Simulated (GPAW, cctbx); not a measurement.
# Bonding in Li2TlIrCl6 as X-rays see it

Aim: compute the bonding part of the density of Li2TlIrCl6, find which reflections carry it, and see how it biases an ordinary refinement.

The start was made by putting kin elements into a known structure type; the compound need not exist, or be stable, in this form. All numbers below are calculated.

### 1. Relax the structure

The density hangs on the geometry, so cell and atoms are relaxed first, with the symmetry held. The cutoff is set higher than for the density because stress converges slowly with plane waves.

Settings: GPAW 26.7.0, PBE, 670 eV, 3×3×3 k-points, Fermi–Dirac width 0.05 eV, BFGS to 0.03 eV/Å.

```text
cell
1.0
     0.000000000    5.025500000    5.025500000
     5.025500000    0.000000000    5.025500000
     5.025500000    5.025500000    0.000000000
Tl Ir Cl Li
1 1 6 2
Direct
0.500000000 0.500000000 0.500000000
0.000000000 0.000000000 0.000000000
0.786000000 0.786000000 0.214000000
0.786000000 0.214000000 0.786000000
0.214000000 0.786000000 0.214000000
0.214000000 0.786000000 0.786000000
0.214000000 0.214000000 0.786000000
0.786000000 0.214000000 0.214000000
0.250000000 0.250000000 0.250000000
0.750000000 0.750000000 0.750000000
```

```console
$ OMP_NUM_THREADS=1 mpirun -n 4 gpaw python run.py > gpaw.log
```

```text
BFGS:    0      -32.577824        3.982200
BFGS:    1      -33.740284        2.113859
BFGS:    2      -34.358994        0.751375
BFGS:    3      -34.428208        0.588817
...
BFGS:    8      -34.747820        0.346854
BFGS:    9      -34.772553        0.075800
BFGS:   10      -34.773761        0.009710
cell  7.4699 7.4699 7.4699  60.00 60.00 60.00
volume 294.733 A^3, largest force 0.008 eV/A, largest stress 0.05 GPa
```

The cell moved far, while the k-mesh and basis were chosen for the start, so the final shape may be somewhat biased.

After 10 steps the volume has changed by +16.1 % and the energy by -2.196 eV; the largest stress left is 0.05 GPa. It took 3.1 min on 4 cores of Intel(R) Xeon(R) Platinum 8488C (Sapphire Rapids) (shared host), peak memory 1.8 GiB.

Relaxed structure: Fm-3m (no. 225), a = 10.5640 Å, b = 10.5640 Å, c = 10.5640 Å, α = 90.00°, β = 90.00°, γ = 90.00°.

```csv
atom,mult.,x,y,z
Tl1,4,1/2,0,0
Ir1,4,0,0,0
Cl1,24,0,0,0.7773
Li1,8,1/4,3/4,3/4
```

### 2. The all-electron density

X-rays see the whole electron density, so the PAW density is rebuilt with its core regions. Subtracting spherical free atoms from the same code cancels the cores and leaves the deformation density Δρ, the part due to bonding.

Settings: PBE, 550 eV, 3×3×3 k-points, Fermi–Dirac width 0.05 eV; primitive cell of 10 atoms.

```console
$ OMP_NUM_THREADS=1 mpirun -n 4 gpaw python run.py > gpaw.log
```

```text
|iter:   1|       0s |  -35.604795 | -0.03 |       |
|iter:   2|       1s |  -35.533311 | -1.24 | -1.22 |
|iter:   3|       2s |  -35.088427 | -1.08 | -1.26 |
...
|iter:   9|       9s |  -34.730578c| -5.89 | -3.87 |
|iter:  10|      10s |  -34.730578c| -6.69 | -4.53c|
|iter:  11|      11s |  -34.730578c| -7.43c| -5.12c|
```

```text
grid (84, 84, 84)  electrons 266.000  moved by bonding 2.165 e
deformation density beyond 0.5 A of the nuclei: max 0.645, min -0.958 e/A^3
atom        x       y       z   Voronoi charge  moment
Tl1    0.5000  0.5000  0.5000      0.226       0.00
Ir2    0.0000  0.0000  0.0000      0.039       0.00
Cl3    0.7773  0.7773  0.2227     -0.196       0.00
Cl4    0.7773  0.2227  0.7773     -0.196       0.00
Cl5    0.2227  0.7773  0.2227     -0.196       0.00
Cl6    0.2227  0.7773  0.7773     -0.196       0.00
Cl7    0.2227  0.2227  0.7773     -0.196       0.00
Cl8    0.7773  0.2227  0.2227     -0.196       0.00
Li9    0.2500  0.2500  0.2500      0.454       0.00
Li10   0.7500  0.7500  0.7500      0.454       0.00
mean inner potential of superposed free atoms 9.775 V
total magnetic moment 0.000 muB
```

Deformation density in a plane through the shortest contact of the Ir atom at the origin, in 0.01 e/Å³ (clipped at ±99); x from -1.6 to 4.0 Å, y from 2.4 down to -2.4 Å:

```text
  1   2   6   6   .   .   7   4   1   0   0   0   0   0   0   1
  0   1   1  -4   .   .  -1   1   0   0   0   0   0   0   0   0
  0   0   0   3   5   4   2   0   0   0   0   1   1   0   0   0
  0  -1   0   2   2   2   1  -1  -1   0   1   3   2   1   0  -1
  1   0   0  -2 -40 -24   0   0   1   0   2   7   5   2   0  -1
  3   3  -8  18   .   1   3  -5   5  -1  -4   .   0  -1   0  -1
  5   4 -36 -89   .   . -86 -17   8  -2   .   . -12  -4   0   0
  3   3  -8  20   .   0   3  -5   5  -1  -4   .   0  -1   0  -1
  1   0   0  -2 -41 -23   0   0   1   0   2   7   5   2   0  -1
  0  -1   0   2   2   2   2  -1  -1   0   1   3   2   1   0  -1
  0   0   0   3   5   4   2   0   0   0   0   1   1   0   0   0
  0   1   1  -4   .   .  -1   1   0   0   0   0   0   0   0   0
  1   2   6   6   .   .   7   4   2   0   0   0   0   0   0   1
```

Atoms in or within 0.15 Å of the plane: Ir (0.0, 0.0), Cl (2.4, 0.0), Cl (0.0, 2.4), Cl (0.0, -2.4) Å. Dots mark points within about 0.45 Å of a nucleus; large values next to them are atomic features.

Cl gains most (-0.20 e) and Li loses most (+0.45 e), as electronegativity suggests. Such charges fall far short of formal ones, since overlapping free atoms already put density on their neighbours. Along the shortest contact from the Ir atom at the map's origin, Ir–Cl at 2.35 Å, Δρ is 0.00 e/Å³ at the midpoint and highest, +0.09, 1.40 Å from Ir (points within 0.5 Å of a nucleus left out): little sits at the middle, as in a polar contact, whose build-up shifts to the more electronegative atom. At the midpoints of other shortest contacts it is 0.00 (Tl–Cl, 2.93 Å) and -0.01 (Cl–Cl, 3.33 Å) e/Å³. Point values carry grid noise of about 0.01 e/Å³. The run needed 11 iterations, 26 s.

### 3. Structure factors

The Fourier components of Δρ, added to those of the free atoms, give the static X-ray structure factors; the Mott–Bethe relation turns them into the Fourier components V of the potential that fast electrons feel.

```text
static structure factors of the conventional cell: F in electrons, V (Mott-Bethe) in volts
   h  k  l      d  |F| table  |F| free   |F| DFT   change   |V| free  |V| DFT  change %
   1  1  1  6.0991    48.905    49.139    50.026    0.887     0.659    0.530    -19.5
   0  2  0  5.2820   713.839   713.753   716.196    2.443     4.142    3.877     -6.4
   0  2  2  3.7349   494.193   494.027   491.493   -2.534     2.270    2.407      6.1
   1  3  1  3.1852    31.271    31.322    31.292   -0.029     0.205    0.206      0.6
   2  2  2  3.0496   247.606   247.184   245.459   -1.726     0.845    0.783     -7.4
   0  4  0  2.6410   830.370   830.316   832.069    1.753     5.501    5.454     -0.9
   1  3  3  2.4235    91.360    91.649    91.890    0.241     0.801    0.796     -0.7
   0  4  2  2.3622   592.485   592.235   593.016    0.781     2.796    2.779     -0.6
   2  4  2  2.1564   430.818   430.136   431.236    1.100     1.354    1.335     -1.5
   3  3  3  2.0330   140.655   141.087   141.327    0.240     1.219    1.215     -0.3
   1  5  1  2.0330    80.533    80.538    80.330   -0.208     0.849    0.852      0.4
   0  4  4  1.8675   714.991   714.933   714.544   -0.389     3.897    3.902      0.1
   1  5  3  1.7856    21.530    21.458    21.274   -0.184     0.269    0.271      0.8
   2  4  4  1.7607   519.742   519.494   519.563    0.069     2.059    2.058     -0.0
```

The largest X-ray change is -2.53 e on 022, 0.5 % of |F|. For electrons V goes as (Z − F)/g², so a change of F counts against Z − F, which is small at low angle and wherever the atoms' terms cancel: |V| of 111 moves by -19.5 % (0.66 to 0.53 V) against +1.8 % in |F|. The tabulated Hartree–Fock atoms differ from the free DFT atoms by up to 0.68 e, so the choice of reference atom matters too.

### 4. The functional ladder

The same geometry is run with other functionals, to see whether the bonding signal is larger than the spread between approximations. Free atoms are LDA for LDA and PBE otherwise; meta-GGAs and hybrids keep PBE cores. Any other changed setting is in the row's label.

```csv
run,ΔF 022 (e),ΔF 020 (e),ΔF 040 (e),q(Cl) (e),moved (e),time
PBE,-2.534,+2.443,+1.753,-0.196,2.165,26 s
LDA,-2.399,+2.202,+1.351,-0.182,2.015,23 s
r2SCAN,-2.615,+2.558,+1.915,-0.208,2.358,61 s
```

At the base's settings ΔF(022) spans -2.615 to -2.399 e, a spread of 9 % of the PBE value; over the three listed reflections the spread is at most 32 %, so the sign holds and the size hangs on the functional. The run marked unsound (too few SCF iterations) gave no density. Times are from shared hosts.

### 5. What a spherical-atom refinement makes of it

Routine crystallography fits spherical atoms. To see the bias, intensities are simulated from tabulated atoms plus the DFT change ΔF, so that bonding alone can misfit (13538 reflections of the full sphere, merged to the counts below, to 0.45 Å, 1.5 % proportional noise plus counting noise, assumed isotropic U as listed, Δρ smeared by the mean U) and refined with cctbx over different ranges.

```
                    range  data      R1  GooF  U Tl1 (true 0.0049)  U Ir1 (true 0.005)  U Cl1 (true 0.0086)  U Li1 (true 0.0125)  largest shift (Å)  Δρ max, min (e/Å³)
                 all data   397  0.0028  1.20               0.0049              0.0050               0.0086               0.0126             0.0001         0.53, -0.65
 low resolution, d > 0.84    78  0.0028  1.43               0.0049              0.0050               0.0086               0.0129             0.0008         0.14, -0.29
     high order, d < 0.75   294  0.0030  1.12               0.0049              0.0050               0.0086               0.0126             0.0001         0.35, -0.48
occupancies free, d > 0.7   125  0.0027  1.44               0.0049              0.0050               0.0085               0.0126             0.0000         0.28, -0.43
```

With all data GooF is 1.20, diluted by the many high-angle data; the misfit shows at low resolution; the top residual peak lies 0.57 Å from Ir and 2.08 Å from Cl. No U is off by more than 3 s.u. at low resolution. With Tl1 held at 1 and the scale free, the other occupancies refine to Ir1 1.000(0.001), Cl1 0.998(0.002) and Li1 1.003(0.034), within three s.u. of full.

### 6. Answer

Bonding moves 2.17 e in the primitive cell of Li2TlIrCl6 and changes the structure factors of the conventional cell in the table above by at most 2.53 e (022, 0.5 %), and among reflections above 2 % of the strongest by up to 1.8 % (111). The shortest bond, Ir–Cl, has Δρ = 0.00 e/Å³ at its midpoint, low for a shared bond; with the charge transfer this is a polar contact. At the base's settings ΔF(022) spans -2.615 to -2.399 e, a spread of 9 % of the PBE value; over the three listed reflections the spread is at most 32 %, so the sign holds and the size hangs on the functional. With all data GooF is 1.20, diluted by the many high-angle data. Limits: static density, frozen cores, no spin–orbit coupling.

[Outputs are excerpts: Python notices, other lines and further rows are left out; steps that failed or that the build refused (PBEsol, TPSS) are not shown.]

[Logs are printed without paths, hosts, clocks, repeated set-up lines and the standing remarks that a program may print on its own settings, such as how far it seeks lower states.]
